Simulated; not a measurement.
# Simulated STM of Al(100)-c(2x2)-Li, hollow site, part 3 of 4

Aim: Tersoff-Hamann images and vacuum spectra of Al(100)-c(2x2)-Li, hollow site.

Plane-wave DFT, PBEsol, built-in PAW (the session's first sound run).

So far, work function, upper face (eV): step 2 (relaxing the slab) 2.21; step 3 (images and spectra) 2.17.

## Step 4: Another functional: hamiltonian.xc = "r2scan"

This step: plane-wave DFT, r2SCAN, built-in PAW; Tersoff-Hamann images, but for the change named below.

The geometry is kept and the functional is r2SCAN; other changes against the main runs: but for the change named below files and cutoff 420 → 500.

The input, input.yaml:

```yaml
crystal:
  lattice:
    - [4.05, 0.0, 0.0]
    - [0.0, 4.05, 0.0]
    - [0.0, 0.0, 24.6071484915]
  atoms:
    - { symbol: Al, position: [0.0, 0.5, 0.3454280777] }
    - { symbol: Al, position: [0.5, 0.0, 0.3454280777] }
    - { symbol: Al, position: [0.0, 0.0, 0.4277212373] }
    - { symbol: Al, position: [0.5, 0.5, 0.4277212373] }
    - { symbol: Al, position: [0.0, 0.5, 0.5112132772] }
    - { symbol: Al, position: [0.5, 0.0, 0.5109729919] }
    - { symbol: Al, position: [0.0, 0.0, 0.592724569] }
    - { symbol: Al, position: [0.5, 0.5, 0.592724569] }
    - { symbol: Li, position: [0.5, 0.0, 0.6691670361] }
kpoints:
  mp_grid: { grid: [16, 16, 1] }
hamiltonian:
  xc: r2scan
scf:
  occupations: { method: fermi_dirac, width: 0.05 }
  convergence: { dr2_threshold: 1.0e-09 }
  n_extra_bands: 20
efield:
  axis: 3
  dipole_correction: true
  ramp_position: 0.97
  ramp_width: 0.06
output:
  band_densities: [{ e_range: [-0.5, 0] }, { e_range: [0, 0.5] }]
  write_potential: true
  write_density: true
  volumetric_format: npy
```

The run is started by

```console
dft run input.yaml --threads 2 --pin off --max-ram 3072MiB --backend cpu --events-out ev --progress --plain --runs-dir out
```

Numbers of over 12 decimals in the logs are rounded to 6 here.

The program printed:

```text
[...]
Crystal: 9 atoms, lattice volume = 403.619 Å³
Basis set: ecut = 500 eV, 10345 PW (Γ), exchange–correlation on 120×120×720 points (64 copies of the dense FFT grid, shifted against one another)
Bands: 34, of which v1, the nominal top of the filled ones, is band 14 counted from 1 (13 counted from 0)
Symmetry: 8 space group operations
[...]
k-points: 45 of 256
[...]
SCF iter   1: F=—  HF=-4526.509227 eV  |F-HF|=—  |Δ(HF+E_count)|=         —  Δρ=2.30e-3  dr2=7.46e-2  dr2_τ=2.81e-2  ethr=1.77e-3  p=0.172 e·Å  D=7.72e-2 V/Å  ΔV_dip=-1.90 eV  dr2_dipole=2.90e-2  V_vac-E_F(+/−)=2.20/4.10 eV  ⟨swp⟩=8.4  Hψ=9488  notcnv=0  defer=245
[...]
SCF iter  10: F=-4526.564606 eV  HF=-4526.564606 eV  |F-HF|=9.09e-11  |Δ(HF+E_count)|=   4.90e-9  Δρ=9.76e-8  dr2=2.55e-10  dr2_τ=4.82e-13  ethr=3.70e-12  p=0.213 e·Å  D=9.53e-2 V/Å  ΔV_dip=-2.35 eV  dr2_dipole=7.28e-11  V_vac-E_F(+/−)=1.98/4.33 eV  ⟨swp⟩=19.1  Hψ=10738  notcnv=0
SCF 1 converged in 10 iterations: F = -4526.564606 eV  dr2 = 2.55e-10
[...]
SCF converged after 10 iterations
Free energy (F): -4526.564606 eV
[...]
Internal energy: -4526.537329 eV  (E = F + TS)
E sigma→0 (E₀):  -4526.550968 eV
Entropy (-TS):   -0.027277 eV (-3.031 meV/atom)
Fermi energy:    0.744248 eV
Dipole field:    D = 0.095336 V/Å  (p = 0.212651 e·Å, saw-weighted, corrected)
Work function:   Φ+ = 1.9810 eV   Φ− = 4.3271 eV
[...]
--- Band table (eV; the first three rows and the last of 45) ---
  k-point 0: bands = [... 10 lower, -0.4309, -0.4117, 0.6445, 0.9930, 1.0664, 1.3858, 1.3858, 2.2964, ... 16 higher]
  k-point 1: bands = [... 10 lower, -0.3586, 0.1954, 0.6719, 0.8577, 1.1312, 1.4202, 1.5964, 2.3297, ... 16 higher]
  k-point 2: bands = [... 10 lower, -0.2528, -0.0367, 0.8162, 1.0592, 1.4817, 1.5233, 2.3964, 2.4547, ... 16 higher]
  k-point 44: bands = [... 10 lower, -2.4228, -2.3578, -2.1987, 0.1151, 0.1151, 0.4410, 0.6899, 2.6773, ... 16 higher]
--- Band densities, each state counted as filled ---
  window                                       electrons  max residual (eV)  cut levels
  e_range: [-0.5, 0]                            1.757812             1.3e-5           0
  e_range: [0, 0.5]                             2.234375             2.3e-4           0
```

It took 21 s on 2 threads of AMD EPYC 9R45, shared host; peak memory 1.7 GiB.

Numbers from this step:

```
energy at zero smearing        : -4526.5510 eV
work function, upper face      : 1.981 eV
work function, lower face      : 4.327 eV
dipole along the normal        : 0.2127 e·Å
decay constant at -0.5 V       : 0.6205 Å⁻¹
decay constant at +0.5 V       : 0.6013 Å⁻¹
step between the vacuum levels : -2.346 eV
```

Tip height over the top atom over a1 and a2. Constant current at the density 1.926e-04 e/Å^3, sample bias -0.5 V.

Ten even steps from '_' (3.447 Å) to '@' (3.543 Å), each cell a mean:
```
++++++******####%%%%%%@@@@@@@@@@@@@@@@@@%%%%%%####******++++
++++++++******####%%%%@@@@@@@@@@@@@@@@@@%%%%####******++++++
====++++++++****####%%%%%%@@@@@@@@@@%%%%%%####****++++++++==
==========++++****####%%%%%%%%%%%%%%%%%%####****++++========
--------====++++****######%%%%%%%%%%######****++++====------
::::::------====++******##############******++====------::::
....::::::----====++++******######******++++====----::::::..
........::::----====++++**************++++====----::::......
______......::----====++++++******++++++====----::......____
________....::::----====++++++++++++++====----::::....______
__________..::::----====++++++++++++++====----::::..________
________....::::----====++++++++++++++====----::::....______
________....::::--====++++++++**++++++++====--::::....______
____......::::--====++++++**********++++++====--::::......__
......::::----====++++********##********++++====----::::....
::::::::----====++++****##############****++++====----::::::
--------======++******######%%%%%%######******++======------
==========++++****######%%%%%%%%%%%%%%######****++++========
======++++++****####%%%%%%@@@@@@@@@@%%%%%%####****++++++====
++++++++++****####%%%%%%@@@@@@@@@@@@@@%%%%%%####****++++++++
++++++++****####%%%%%%@@@@@@@@@@@@@@@@@@%%%%%%####****++++++
++++++******####%%%%%%@@@@@@@@@@@@@@@@@@%%%%%%####******++++
```
Columns: a1 from 0 to 0.967; rows upwards: a2 from 0 to 0.967.

Tip height over the top atom over a1 and a2. Constant current at the density 9.463e-04 e/Å^3, sample bias +0.5 V.

Ten even steps from '_' (3.44 Å) to '@' (3.55 Å), each cell a mean:
```
==++++++++****####%%%%@@@@@@@@@@@@@@@@@@%%%%####****++++++++
======++++****####%%%%%%@@@@@@@@@@@@@@%%%%%%####****++++====
========++++****####%%%%%%@@@@@@@@@@%%%%%%####****++++======
------======++++****####%%%%%%%%%%%%%%####****++++======----
----------====++++****######%%%%%%######****++++====--------
::::::::----====++++******##########******++++====----::::::
......::::::----====++++**************++++====----::::::....
..........::::----====++++++******++++++====----::::........
________....::::----====++++++++++++++====----::::....______
__________....::----======++++++++++======----::....________
__________....::::----======++++++======----::::....________
__________....::::----======++++++======----::::....________
________....::::----======++++++++++======----::::....______
____......::::----====++++++++++++++++++====----::::......__
........::::----====++++**************++++====----::::......
::::::::::----====++++******######******++++====----::::::::
::::------====++++****##################****++++====------::
------======++++****####%%%%%%%%%%%%%%####****++++======----
========++++++****####%%%%%%@@@@@@%%%%%%####****++++++======
======++++++****####%%%%@@@@@@@@@@@@@@%%%%####****++++++====
==++++++++****####%%%%@@@@@@@@@@@@@@@@@@%%%%####****++++++++
++++++++++****####%%%%@@@@@@@@@@@@@@@@@@%%%%####****++++++++
```
Columns: a1 from 0 to 0.967; rows upwards: a2 from 0 to 0.967.

The work function comes to 1.98 eV, -0.19 eV from the first level.

## Step 5: Another functional: hamiltonian.xc = "lda"

This step: plane-wave DFT, LDA, built-in PAW; Tersoff-Hamann images, but for the change named below.

The geometry is kept and the functional is LDA; other changes against the main runs: but for the change named below files.

input.yaml: that of step 4 with these lines changed.

```diff
@@ -18,3 +18,3 @@
 hamiltonian:
-  xc: r2scan
+  xc: lda
 scf:
```

The program printed:

```text
[...]
Crystal: 9 atoms, lattice volume = 403.619 Å³
Basis set: ecut = 420 eV, 7915 PW (Γ)
Bands: 34, of which v1, the nominal top of the filled ones, is band 14 counted from 1 (13 counted from 0)
Symmetry: 8 space group operations
[...]
k-points: 45 of 256
[...]
SCF iter   1: F=—  HF=-4302.756058 eV  |F-HF|=—  |Δ(HF+E_count)|=         —  Δρ=2.37e-3  dr2=9.47e-2  ethr=1.77e-3  p=0.172 e·Å  D=7.72e-2 V/Å  ΔV_dip=-1.90 eV  dr2_dipole=1.87e-2  V_vac-E_F(+/−)=2.43/4.33 eV  ⟨swp⟩=8.6  Hψ=9572  notcnv=0  defer=243
[...]
SCF iter   9: F=-4302.741960 eV  HF=-4302.741960 eV  |F-HF|=9.09e-11  |Δ(HF+E_count)|=   2.59e-9  Δρ=1.14e-7  dr2=1.87e-10  ethr=3.70e-12  p=0.189 e·Å  D=8.47e-2 V/Å  ΔV_dip=-2.09 eV  dr2_dipole=1.80e-11  V_vac-E_F(+/−)=2.32/4.41 eV  ⟨swp⟩=16.6  Hψ=10508  notcnv=0
SCF 1 converged in 9 iterations: F = -4302.741960 eV  dr2 = 1.87e-10
[...]
SCF converged after 9 iterations
Free energy (F): -4302.741960 eV
[...]
Internal energy: -4302.708619 eV  (E = F + TS)
E sigma→0 (E₀):  -4302.725290 eV
Entropy (-TS):   -0.033342 eV (-3.705 meV/atom)
Fermi energy:    0.536581 eV
Dipole field:    D = 0.084732 V/Å  (p = 0.188998 e·Å, saw-weighted, corrected)
Work function:   Φ+ = 2.3200 eV   Φ− = 4.4051 eV
[...]
--- Band table (eV; the first three rows and the last of 45) ---
  k-point 0: bands = [... 10 lower, -0.6372, -0.6269, 0.4090, 0.6808, 0.7043, 1.1806, 1.1806, 2.0707, ... 16 higher]
  k-point 1: bands = [... 10 lower, -0.5822, -0.0090, 0.4480, 0.6771, 0.7342, 1.2125, 1.2681, 2.1040, ... 16 higher]
  k-point 2: bands = [... 10 lower, -0.4786, -0.1794, 0.5640, 0.7516, 1.1407, 1.3082, 2.0728, 2.1997, ... 16 higher]
  k-point 44: bands = [... 10 lower, -2.4216, -2.4018, -2.2448, -0.0505, -0.0505, 0.2104, 0.4471, 2.3353, ... 16 higher]
--- Band densities, each state counted as filled ---
  window                                       electrons  max residual (eV)  cut levels
  e_range: [-0.5, 0]                            1.929688             6.0e-6           0
  e_range: [0, 0.5]                             2.515625             2.0e-5           0
```

Run time: 10 s. Hardware: 2 threads; peak memory 1.1 GiB; 20 s of CPU time.

This step gave:

* energy at zero smearing: -4302.7253 eV
* work function, upper face: 2.320 eV
* work function, lower face: 4.405 eV
* dipole along the normal: 0.1890 e·Å
* decay constant at -0.5 V: 0.6780 Å⁻¹
* decay constant at +0.5 V: 0.6586 Å⁻¹
* step between the vacuum levels: -2.085 eV

Tip height over the top atom over a1 and a2. Constant current at the density 1.755e-04 e/Å^3, sample bias -0.5 V.

Ten even steps from '_' (3.44 Å) to '@' (3.54 Å), each cell a mean:
```
++++********####%%%%%%@@@@@@@@@@@@@@@@@@%%%%%%####********++
++++++******######%%%%@@@@@@@@@@@@@@@@@@%%%%######******++++
++++++++++****######%%%%%%@@@@@@@@@@%%%%%%######****++++++++
========++++******####%%%%%%%%%%%%%%%%%%####******++++======
------======++++****####%%%%%%%%%%%%%%####****++++======----
::::------====++++****##################****++++====------::
..::::::::----==++++******##########******++++==----::::::::
........::::----====++++**************++++====----::::......
______....::::----====++++**********++++====----::::....____
________....::::--====++++++******++++++====--::::....______
________....::::--====++++++++**++++++++====--::::....______
________....::::--====++++++******++++++====--::::....______
______....::::----====++++**********++++====----::::....____
__........::----====++++**************++++====----::........
....::::::----====++++****##########****++++====----::::::..
::::::------====++++****##############****++++====------::::
--------====++++****######%%%%%%%%%%######****++++====------
========++++++****####%%%%%%%%%%%%%%%%%%####****++++++======
====++++++******####%%%%%%@@@@@@@@@@%%%%%%####******++++++==
++++++++****######%%%%%%@@@@@@@@@@@@@@%%%%%%######****++++++
++++********####%%%%%%@@@@@@@@@@@@@@@@@@%%%%%%####********++
++********######%%%%@@@@@@@@@@@@@@@@@@@@@@%%%%######********
```
Columns: a1 from 0 to 0.967; rows upwards: a2 from 0 to 0.967.

Tip height over the top atom over a1 and a2. Constant current at the density 9.597e-04 e/Å^3, sample bias +0.5 V.

Ten even steps from '_' (3.43 Å) to '@' (3.56 Å), each cell a mean:
```
++++++++******####%%%%@@@@@@@@@@@@@@@@@@%%%%####******++++++
==++++++++****####%%%%@@@@@@@@@@@@@@@@@@%%%%####****++++++++
======++++++****####%%%%%%@@@@@@@@@@%%%%%%####****++++++====
----======++++****####%%%%%%%%%%%%%%%%%%####****++++======--
--------====++++****########%%%%%%########****++++====------
::::::------====++++****##############****++++====------::::
....::::::----====++++******************++++====----::::::..
........::::----====++++++**********++++++====----::::......
______......::::--======++++++++++++++======--::::......____
________....::::----====++++++++++++++====----::::....______
__________....::----======++++++++++======----::....________
________....::::----====++++++++++++++====----::::....______
________....::::----====++++++++++++++====----::::....______
____......::::----====++++++******++++++====----::::......__
......::::::--====++++++**************++++++====--::::::....
::::::::----====++++******##########******++++====----::::::
----------====++++****########%%########****++++====--------
----======++++****######%%%%%%%%%%%%%%######****++++======--
========++++****####%%%%%%@@@@@@@@@@%%%%%%####****++++======
====++++++****####%%%%%%@@@@@@@@@@@@@@%%%%%%####****++++++==
++++++++******####%%%%@@@@@@@@@@@@@@@@@@%%%%####******++++++
++++++++****######%%%%@@@@@@@@@@@@@@@@@@%%%%######****++++++
```
Columns: a1 from 0 to 0.967; rows upwards: a2 from 0 to 0.967.

The work function comes to 2.32 eV, +0.15 eV from the first level.

(Continued in part 4 of 4.)

[Logs are printed without paths, hosts, clocks, repeated set-up lines and the standing remarks that a program may print on its own settings, such as how far it seeks lower states.]

[Hosts, paths, dates, database ids (printed as entryN), source tags and the programs' standing remarks are cut or masked in the printed files.]
